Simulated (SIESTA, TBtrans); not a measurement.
# Transport through 1 layer of LiF(001) between ordered CoFe, Fe at both faces (100) leads (relaxed at zero bias, lead layers held)

A study of how the conductance of 1 layer of LiF(001) between ordered CoFe, Fe at both faces (100) leads (relaxed at zero bias, lead layers held) changes with the level of theory. The current runs along the third cell vector; the first and last atoms are layers of the leads.

Method: PBE, numerical atomic orbitals (DZP), PseudoDojo norm-conserving files converted to PSML; other levels are named step by step, in the first sound run; inputs show where later runs differ, in SIESTA 5.4.2 and TBtrans 5.4.2.

## 1. The structure

The cell holds 19 atoms: 8 Co, 9 Fe, 1 F and 1 Li. Cell: a = 2.857 Å, b = 2.857 Å, c = 27.356 Å, α = 90.0°, β = 90.0°, γ = 90.0°. Regions: left electrode layer, 6 atoms (3 Co and 3 Fe); scattering region, 7 atoms (2 Co, 3 Fe, 1 F and 1 Li); right electrode layer, 6 atoms (3 Co and 3 Fe). The structure's axis is c.

## 2. Relaxing the channel

The cell was put together by a script, and a conductance hangs on how the channel binds, so the channel relaxes first, in a cell of fixed length. The input lists the atoms that are held; the electrode layers are among them, since they must match the electrode run.

RELAX.fdf

```
SystemLabel RELAX
NumberOfAtoms 19
NumberOfSpecies 4
%block ChemicalSpeciesLabel
  1 27 Co
  2 26 Fe
  3 9 F
  4 3 Li
%endblock ChemicalSpeciesLabel
LatticeConstant 1.0 Ang
%block LatticeVectors
  2.857000 0.000000 0.000000
  0.000000 2.857000 0.000000
  0.000000 0.000000 27.356000
%endblock LatticeVectors
AtomicCoordinatesFormat Ang
%block AtomicCoordinatesAndAtomicSpecies
  0.000000 0.000000 0.714250 1
  1.428500 1.428500 2.142750 2
  0.000000 0.000000 3.571250 1
  1.428500 1.428500 4.999750 2
  0.000000 0.000000 6.428250 1
  1.428500 1.428500 7.856750 2
  0.000000 0.000000 9.285250 1
  1.428500 1.428500 10.713750 2
  1.428500 1.428500 12.963750 3
  0.000000 0.000000 12.963750 4
  1.428500 1.428500 15.213750 2
  0.000000 0.000000 16.642250 1
  1.428500 1.428500 18.070750 2
  0.000000 0.000000 19.499250 1
  1.428500 1.428500 20.927750 2
  0.000000 0.000000 22.356250 1
  1.428500 1.428500 23.784750 2
  0.000000 0.000000 25.213250 1
  1.428500 1.428500 26.641750 2
%endblock AtomicCoordinatesAndAtomicSpecies
%block DM.InitSpin
  1 1.80
  2 2.60
  3 1.80
  4 2.60
  5 1.80
  6 2.60
  7 1.80
  8 2.60
  11 2.60
  12 1.80
  13 2.60
  14 1.80
  15 2.60
  16 1.80
  17 2.60
  18 1.80
  19 2.60
%endblock DM.InitSpin
XC.Functional GGA
XC.Authors PBE
PAO.BasisSize DZP
PAO.EnergyShift 0.01 Ry
PAO.SplitNorm 0.15
Mesh.Cutoff 200 Ry
ElectronicTemperature 1200 K
Spin polarized
MaxSCFIterations 100
SCF.MustConverge false
SCF.DM.Tolerance 0.001
SCF.H.Tolerance 0.01 eV
SCF.Mixer.Method Pulay
SCF.Mixer.Weight 0.1
SCF.Mixer.History 8
WriteMullikenPop 1
PAO.Polarization.NonPerturbative true
%block kgrid.MonkhorstPack
  4 0 0 0.0
  0 4 0 0.0
  0 0 1 0.0
%endblock kgrid.MonkhorstPack
Diag.ParallelOverK true
MD.TypeOfRun Broyden
MD.Steps 14
MD.MaxForceTol 0.1 eV/Ang
MD.MaxDispl 0.15 Ang
Geometry.Must.Converge false
WriteForces true
WriteMDXmol true
%block Geometry.Constraints
  atom [1 -- 6]
  atom [14 -- 19]
%endblock Geometry.Constraints
```

Launch:

```sh
> OMP_NUM_THREADS=1 mpirun -n 4 siesta RELAX.fdf > relax.out
```

Output:

```text
[set-up: chosen lines alone; mixer, timer, moment and ruler lines and repeats of a warning are left out throughout]
                           *  WELCOME TO SIESTA  *
reinit: Reading from file RELAX.fdf
reinit: System Label: RELAX
Semicore shell(s) with  8 electrons included in the valence for Co
Semicore shell(s) with  8 electrons included in the valence for Fe
Semicore shell(s) with  2 electrons included in the valence for Li
%block PAO.Basis                 # Define Basis set
# WARNING: This information might be incomplete!
Co                    5                    # Species label, number of l-shells
 n=3   0   1                         # n, l, Nzeta
   2.290
   1.000
 n=4   0   2                         # n, l, Nzeta
   6.393      4.640
   1.000      1.000
 n=3   1   1                         # n, l, Nzeta
   2.537
   1.000
 n=4   1   1                         # n, l, Nzeta
   6.393
   1.000
 n=3   2   2                         # n, l, Nzeta
   3.921      2.439
   1.000      1.000
Fe                    5                    # Species label, number of l-shells
 n=3   0   1                         # n, l, Nzeta
   2.379
   1.000
 n=4   0   2                         # n, l, Nzeta
   6.575      4.796
   1.000      1.000
 n=3   1   1                         # n, l, Nzeta
   2.635
   1.000
 n=4   1   1                         # n, l, Nzeta
   6.575
   1.000
 n=3   2   2                         # n, l, Nzeta
   4.098      2.575
   1.000      1.000
F                     3                    # Species label, number of l-shells
 n=2   0   2                         # n, l, Nzeta
   3.215      2.050
   1.000      1.000
 n=2   1   2                         # n, l, Nzeta
   3.929      2.489
   1.000      1.000
 n=3   2   1                         # n, l, Nzeta
   3.929
   1.000
Li                    3                    # Species label, number of l-shells
 n=1   0   1                         # n, l, Nzeta
   2.447
   1.000
 n=2   0   2                         # n, l, Nzeta
   8.986      6.783
   1.000      1.000
 n=2   1   1                         # n, l, Nzeta
   8.986
   1.000
%endblock PAO.Basis
siesta: System type = bulk
initatomlists: Number of atoms, orbitals, and projectors:     19   342   327
redata: Spin configuration                          = collinear
redata: Mesh Cutoff                                 =   200.0000 Ry
redata: Max. number of SCF Iter                     =      100
Total number of electrons:   290.000000
siesta: k-grid: Number of k-points = 11
  [ 1 -- 6 ]
  [ 14 -- 19 ]
                        Begin Broyden opt. move =      0
Attempting to read DM from file... Failed...
InitMesh: MESH = 30 x 30 x 240 = 216000
InitMesh: Mesh cutoff (required, used) =   200.000   212.725 Ry
[...]
iscf     Eharris(eV)        E_KS(eV)     FreeEng(eV)     dDmax    Ef(eV) dHmax(eV)
   scf:    1   -64285.014932   -64678.695257   -64679.262039  0.645173 -1.847688100.454067
   scf:    2    42808.539809   -30101.406816   -30101.746575  1.165759 -2.201655**********
   scf:    3   -62632.207420   -64468.795613   -64469.637347  1.107171 -2.820610100.769448
   scf:    4   -64596.797191   -64792.187157   -64792.900724  0.489472 -2.769475 41.667203
   scf:    5   -64811.082960   -64825.289228   -64825.801711  0.212004 -3.034925 29.810694
   scf:    6   -64669.176475   -64787.247876   -64787.780085  0.142096 -3.186897 68.553351
   scf:    7   -64853.536886   -64853.587188   -64854.058807  0.169737 -3.601878 10.315702
   scf:    8   -64857.695034   -64857.981848   -64858.493029  0.066330 -3.979326 13.249086
   scf:    9   -64853.893064   -64857.886912   -64858.402742  0.073946 -4.035422 14.018420
   scf:   10   -64859.845958   -64859.988288   -64860.514357  0.061658 -4.116179  4.108295
   scf:   11   -64859.288785   -64859.921663   -64860.434675  0.038206 -4.102141  6.772607
   scf:   12   -64859.673902   -64860.177039   -64860.675176  0.046233 -4.081793  3.709828
[... 92 or more further cycles, with the geometry moves between them ...]
   scf:    6   -64861.642452   -64856.204440   -64856.621580  0.049489 -4.048799 20.117711
   scf:    7   -64860.644857   -64858.669192   -64859.083258  0.018734 -4.056851 14.076921
   scf:    8   -64861.287950   -64860.244486   -64860.656225  0.025030 -4.065604  6.816752
   scf:    9   -64860.550153   -64860.404799   -64860.816147  0.003427 -4.067597  5.698013
   scf:   10   -64860.875520   -64860.731271   -64861.141233  0.013093 -4.075462  1.658595
   scf:   11   -64860.751459   -64860.759179   -64861.168549  0.006959 -4.078297  0.253738
   scf:   12   -64860.759340   -64860.759482   -64861.168898  0.001148 -4.078138  0.158392
   scf:   13   -64860.759862   -64860.759788   -64861.169201  0.000373 -4.078607  0.021255
   scf:   14   -64860.759788   -64860.759796   -64861.169201  0.000231 -4.078682  0.035714
   scf:   15   -64860.759875   -64860.759839   -64861.169210  0.000180 -4.078710  0.019750
   scf:   16   -64860.759885   -64860.759862   -64861.169213  0.000069 -4.078717  0.015528
   scf:   17   -64860.760119   -64860.759991   -64861.169220  0.000352 -4.078750  0.008177
SCF Convergence by DM+H criterion
max |DM_out - DM_in|         :     0.0003522720
max |H_out - H_in|      (eV) :     0.0081766744
SCF cycle converged after 17 iterations
[...]
siesta: E_KS(eV) =           -64860.7600
[...]
Max    0.099488    constrained
[...]
outcoor: Relaxed atomic coordinates (Ang):
[...]
siesta: Final energy (eV):
siesta:  Band Struct. =  -10566.553058
siesta:       Kinetic =   29483.296555
siesta:       Hartree =   30014.958330
siesta:         Edftu =       0.000000
siesta:       Eso     =       0.000000
siesta:    Ext. field =       0.000000
siesta:         Exch. =  -10133.267868
siesta:         Corr. =    -525.525212
siesta:     Bulk bias =       0.000000
siesta:   Exch.-corr. =  -10658.793080
siesta:  Ion-electron =  -90898.300077
siesta:       Ion-ion =  -22801.921719
siesta:       Ekinion =       0.000000
siesta: D3 dispersion =       0.000000
siesta:         Total =  -64860.759991
siesta:         Fermi =      -4.078750
siesta: Atomic forces (eV/Ang):
siesta:      1    0.000000   -0.000000   -0.005822
siesta:      2   -0.000000    0.000000   -0.012339
siesta:      3    0.000000    0.000000   -0.008501
siesta:      4   -0.000000    0.000000   -0.011075
siesta:      5    0.000000    0.000000    0.045000
siesta:      6    0.000000    0.000000   -0.205015
siesta:      7   -0.000001   -0.000001    0.022837
siesta:      8    0.000000    0.000000   -0.082766
siesta:      9   -0.000000   -0.000000   -0.001129
siesta:     10   -0.000000   -0.000000   -0.000428
siesta:     11    0.000000   -0.000000    0.098659
siesta:     12   -0.000001    0.000000    0.038125
siesta:     13    0.000000   -0.000000    0.099488
siesta:     14   -0.000000    0.000000   -0.001374
siesta:     15    0.000000   -0.000000    0.014625
siesta:     16   -0.000000    0.000000   -0.031907
siesta:     17   -0.000000    0.000000    0.000160
siesta:     18    0.000000   -0.000000   -0.036422
siesta:     19    0.000000    0.000000   -0.006912
siesta: ----------------------------------------
siesta:    Tot   -0.000001   -0.000001   -0.084796
[...]
WARNING: BASIS_ENTHALPY and BASIS_HARRIS_ENTHALPY files are deprecated. They will be removed in future releases.
[...]
Mulliken Atomic Populations:
Atom #   charge [q] valence [e]      Sz [e]  Species
     1    -0.010063   17.010063    1.773434  Co
     2     0.009858   15.990142    2.975564  Fe
     3    -0.010930   17.010930    1.777875  Co
     4     0.011577   15.988423    2.985082  Fe
     5    -0.010283   17.010283    1.777023  Co
     6     0.017510   15.982490    2.972831  Fe
     7    -0.178432   17.178432    1.765535  Co
     8     0.303064   15.696936    3.122178  Fe
     9    -0.279643    7.279643    0.033618  F
    10     0.006739    2.993261   -0.045181  Li
    11     0.302053   15.697947    3.123558  Fe
    12    -0.179788   17.179788    1.765061  Co
    13     0.018030   15.981970    2.972012  Fe
    14    -0.011778   17.011778    1.777522  Co
    15     0.013062   15.986938    2.985291  Fe
    16    -0.011244   17.011244    1.778410  Co
    17     0.010356   15.989644    2.975670  Fe
    18    -0.010228   17.010228    1.773442  Co
    19     0.010142   15.989858    2.971130  Fe
-------------------------------------------
 Total    -0.000000               41.260056
[...]
Job completed
Job completed
```

Run time: 4 min. Hardware: 4 MPI ranks of Arm Neoverse V1, shared host; peak memory 1.1 GiB.

The steps of the relaxation:

```
step  energy less that of the first step (eV)
   1                                   0.0000
   2                                  -0.0180
   3                                  -0.0488
   4                                  -0.0530
```

The atoms that moved most (Å):

```
atom     dx     dy      dz  length
Fe11  0.000  0.000   0.078   0.078
 Fe8  0.000  0.000  -0.069   0.069
Fe13  0.000  0.000   0.010   0.010
  F9  0.000  0.000  -0.007   0.007
 Co7  0.000  0.000   0.007   0.007
```

Final coordinates:

```cif
data_structure
_symmetry_space_group_name_H-M 'P 1'
_symmetry_Int_Tables_number 1
_cell_length_a 2.8570
_cell_length_b 2.8570
_cell_length_c 27.3560
_cell_angle_alpha 90.000
_cell_angle_beta 90.000
_cell_angle_gamma 90.000
_cell_volume 223.29
loop_
_atom_site_label
_atom_site_type_symbol
_atom_site_fract_x
_atom_site_fract_y
_atom_site_fract_z
_atom_site_occupancy
Co1 Co 0.00000 0.00000 0.02611 1
Fe2 Fe 0.50000 0.50000 0.07833 1
Co3 Co 0.00000 0.00000 0.13055 1
Fe4 Fe 0.50000 0.50000 0.18277 1
Co5 Co 0.00000 0.00000 0.23499 1
Fe6 Fe 0.50000 0.50000 0.28720 1
Co7 Co 0.00000 0.00000 0.33967 1
Fe8 Fe 0.50000 0.50000 0.38913 1
F9 F 0.50000 0.50000 0.47363 1
Li10 Li 0.00000 0.00000 0.47387 1
Fe11 Fe 0.50000 0.50000 0.55898 1
Co12 Co 0.00000 0.00000 0.60829 1
Fe13 Fe 0.50000 0.50000 0.66093 1
Co14 Co 0.00000 0.00000 0.71280 1
Fe15 Fe 0.50000 0.50000 0.76501 1
Co16 Co 0.00000 0.00000 0.81723 1
Fe17 Fe 0.50000 0.50000 0.86945 1
Co18 Co 0.00000 0.00000 0.92167 1
Fe19 Fe 0.50000 0.50000 0.97389 1
```

Numbers from this step:

| Item | Value |
| --- | --- |
| free energy | -64861.1692 eV |
| Fermi energy | -4.079 eV |
| orbitals | 342 |
| largest force component on a free atom | 0.09949 eV/Å |
| geometry steps | 5 |

Mulliken moment by atom:

```
atom  Mulliken moment (μB)
 Co1                  1.77
 Fe2                  2.98
 Co3                  1.78
 Fe4                  2.98
 Co5                  1.78
 Fe6                  2.97
 Co7                  1.77
 Fe8                  3.12
  F9                  0.03
Li10                 -0.04
Fe11                  3.12
Co12                  1.76
Fe13                  2.97
Co14                  1.78
Fe15                  2.98
Co16                  1.78
Fe17                  2.98
Co18                  1.77
Fe19                  2.97
```

The path lists 4 of the run's 5 geometries; the energy of the last one is missing from the table. From the first geometry to the last the energy changes by -0.0581 eV.

[end of part 1 of 4]

[Logs are printed without paths, hosts, clocks, repeated set-up lines and the standing remarks that a program may print on its own settings, such as how far it seeks lower states.]

[Hosts, paths, dates, database ids (printed as entryN), source tags and the programs' standing remarks are cut or masked in the printed files.]

[The hand estimate by Mott's formula is printed only where it lies within 25 % of the full integral.]
